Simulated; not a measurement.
# Tl8Br7Cl (Cl on 12 % of the Br sites, one arrangement): spectral function in the small cell's zone, part 2 of 2

How much of the parent's band structure survives the second element in Tl8Br7Cl (Cl on 12 % of the Br sites, one arrangement)? Spin–orbit coupling is left out of the bands unless a step names it.

DFT, PBE, plane-wave PAW, default files, scalar-relativistic.

So far: The structure; Relaxing the atoms; Unfolding onto the small cell.

The structure was built from a prototype and need not be the compound's stable phase.

## 3. Unfolding onto the small cell (continued)

States with weight above 0.08 nearest the zero at Γ of the zone, within the window kept, -5.3 to 6.8 eV (levels that the program groups as degenerate share a row):

| E (eV) | weight, total |
| --- | --- |
| -2.86 | 0.99 |
| -2.39 | 0.85 |
| -2.30 | 0.11 |
| -1.73 | 0.12 |
| -1.64 | 0.24 |
| -1.53 | 0.53 |
| -1.49 | 0.87 |
| -1.46 | 0.92 |
| -1.16 | 0.14 |
| -1.01 | 0.95 |

States with weight above 0.08 nearest the zero at Y of the zone, within the window kept, -5.3 to 6.8 eV (levels that the program groups as degenerate share a row):

| E (eV) | weight, total |
| --- | --- |
| -1.89 | 0.93 |
| -1.86 | 0.86 |
| -1.73 | 0.10 |
| -1.35 | 0.19 |
| -1.30 | 0.20 |
| -1.13 | 0.33 |
| -1.12 | 0.37 |
| -0.83 | 0.84 |
| -0.75 | 0.10 |
| -0.69 | 0.95 |

States with weight above 0.08 nearest the zero at C0 of the zone, within the window kept, -5.3 to 6.8 eV (levels that the program groups as degenerate share a row):

| E (eV) | weight, total |
| --- | --- |
| -1.87 | 0.20 |
| -1.50 | 0.86 |
| -1.47 | 0.12 |
| -1.37 | 0.81 |
| -1.33 | 0.24 |
| -1.29 | 0.13 |
| -1.20 | 0.48 |
| -1.10 | 0.16 |
| -0.41 | 0.96 |
| -0.30 | 0.98 |

States with weight above 0.08 nearest the zero at Σ0 of the zone, within the window kept, -5.3 to 6.8 eV (levels that the program groups as degenerate share a row):

| E (eV) | weight, total |
| --- | --- |
| -1.87 | 0.20 |
| -1.50 | 0.86 |
| -1.47 | 0.12 |
| -1.37 | 0.81 |
| -1.33 | 0.24 |
| -1.29 | 0.13 |
| -1.20 | 0.48 |
| -1.10 | 0.16 |
| -0.41 | 0.96 |
| -0.30 | 0.98 |

The largest force component on a free atom is 0.015 eV/Å, so the atoms are at rest for these settings too.

## 4. Another try

In this try the input is made faulty on purpose, to show what that does.

This step: DFT, PBE, plane-wave PAW, default files, scalar-relativistic; changed: total_charge = -6, scf.max_iter = 75.

Input file input.yaml:

```yaml
crystal:
  lattice:
    - [-2.2004954792, -6.2083640668, 0.0]
    - [8.8019819166, 0.0, 0.0]
    - [4.4009909583, 0.0, 9.8798441075]
  atoms:
    - { symbol: Tl, position: [0.2264355277, 0.2483127914, 0.1292467121] }
    - { symbol: Tl, position: [0.2267606433, 0.7352660797, 0.1299002546] }
    - { symbol: Tl, position: [0.2267606433, 0.4901663343, 0.6200997454] }
    - { symbol: Tl, position: [0.2264355277, 1.0025595035, 0.6207532879] }
    - { symbol: Tl, position: [0.7760480254, 0.0070020476, 0.375] }
    - { symbol: Tl, position: [0.7604525988, 0.5024804281, 0.375] }
    - { symbol: Tl, position: [0.7748297898, 0.2560195898, 0.8754762736] }
    - { symbol: Tl, position: [0.7748297898, 0.7564958634, 0.8745237264] }
    - { symbol: Br, position: [0.2702567431, 0.8797132923, 0.375] }
    - { symbol: Cl, position: [0.2766744656, 0.3816354659, 0.375] }
    - { symbol: Br, position: [0.2678936523, 0.1269157419, 0.879999716] }
    - { symbol: Br, position: [0.2678936523, 0.6319154579, 0.870000284] }
    - { symbol: Br, position: [0.7303944949, 0.3702912435, 0.1254695203] }
    - { symbol: Br, position: [0.7319699755, 0.8699163954, 0.1256326061] }
    - { symbol: Br, position: [0.7319699755, 0.6205490015, 0.6243673939] }
    - { symbol: Br, position: [0.7303944949, 0.1207607638, 0.6245304797] }
kpoints:
  mp_grid: { grid: [4, 4, 4] }
scf:
  occupations: { method: fermi_dirac, width: 0.02 }
  n_extra_bands: 27
  max_iter: 75
hamiltonian:
  xc: pbe
  pseudopotentials: { kind: paw }
output:
  forces: true
  stress: true
  eigenstates:
    kpoints:
      - [0.0, 0.0, 0.0]
      - [-0.25, 0.0, 0.0]
      - [-0.5, 0.0, 0.0]
      - [0.44535175, 0.218593, 0.1092965]
      - [0.3907035, 0.437186, 0.218593]
      - [0.33605525, -0.344221, 0.3278895]
      # [... 7 more points ...]
      - [-0.07035175, 0.281407, 0.1407035]
      - [-0.281407, 0.125628, -0.437186]
    e_range: [-9.0, 7.0]
    unfold: { supercell_matrix: [[0, -1, 0], [2, 2, 0], [1, 1, 2]] }
total_charge: -6
```

Launch:

```sh
> dft run input.yaml --threads 8 --pin off --max-ram 12288MiB --backend cpu --events-out ev --progress --plain --runs-dir out
```

Elapsed: 24 s, on 8 threads of INTEL XEON PLATINUM 8581C at 2.10GHz (Emerald Rapids), shared host; peak memory 2.9 GiB; 3 min of CPU time.

Residual by cycle:

cycle, log10 residual and a bar from the least value:
```
        1        1.3 ##############################
        2        1.1 #############################
        3       -0.6 #######################
        4       -1.5 ####################
        5       -2.7 ################
        6       -3.5 #############
        7       -4.3 ###########
        8       -5.2 #######
        9       -6.0 ####
       10       -7.3
```

The cycle converged. A setting was moved off its sound value on purpose, so this run is a test.

The fault put into the input: a charge that the system can't hold (total_charge = -6).

The two runs compared:

| quantity | this run | sound run | difference |
| --- | --- | --- | --- |
| free energy (eV) | -112085.87 | -112128.92 | 43.1 |
| energy at zero smearing (eV) | -112085.87 | -112128.92 | 43.1 |
| Fermi energy (eV) | 7.3537 | 5.3958 | 1.96 |
| pressure (GPa) | 1.4805 | 0.98857 | 0.492 |

The two runs differ clearly in the pressure: 1.48 GPa against 0.989 GPa.

## 5. Results

| Item | Value |
| --- | --- |
| least gap of the main run, on its meshes and path | 2.21 eV |
| valence top among the solved points | -0.02 eV, weight 0.99 at (0.50, 0.50, 0.50) of the small cell's zone |
| conduction bottom among the solved points | 2.24 eV, weight 0.99 at (0.21, 0.21, 0.00) of the small cell's zone |
| weight of the stored levels near the edges (6 eV each way at most) held by levels of under half a state | 18 %, in 18.9 levels a point |
| strongest listed peak within 13 eV of the zero, at 1486.7 eV | 9.8 eV binding, mostly Tl 5d |
| strongest listed peak within 13 eV of the zero, at 21.2 eV | 1.3 eV binding, mostly Br 4p |
| Tl 5d centre of the filled part | -9.84 eV (10.0 states an atom) |

In words: In Tl8Br7Cl (Cl on 12 % of the Br sites, one arrangement), 66 % of the unfolded weight of the stored levels near the edges (6 eV each way at most) lies in levels of weight 0.8 or more, which follow one band of the small cell, and 18 % in levels under 0.5 (counting the strongest levels, 40 or so a point); close or degenerate levels can share a band's weight without a visible splitting, and the cell has a gap of 2.21 eV. At 1486.7 eV the valence spectrum has its highest listed peak within 13 eV at 9.8 eV (Tl 5d). The shell named is the one with most of the intensity, cross sections included, not always the one with most states there. Semilocal functionals put filled localised shells such as Tl 5d too near the top of the filled states. The spectra rest on a 4×4×4 mesh, so closely spaced maxima can be ripples of the mesh. Spin–orbit coupling is left out, which matters for the heavy atoms here. Semilocal Kohn–Sham gaps are too small. Point labels of the unfolded spectra are those of the small cell's ideal zone; band tables of other cells use their own zones, and a strained cell shifts the points a little. One cell of 16 atoms and one direction of each star were sampled; over many such cells the split levels would merge into broadened bands.

[Logs are printed without paths, hosts, clocks, repeated set-up lines and the standing remarks that a program may print on its own settings, such as how far it seeks lower states.]

[Hosts, paths, dates, database ids (printed as entryN), source tags and the programs' standing remarks are cut or masked in the printed files.]

[Maps of the electrostatic potential energy from the program leave out the sawtooth potential of an applied field or a dipole correction, so their vacuum need not be flat; work functions include it.]
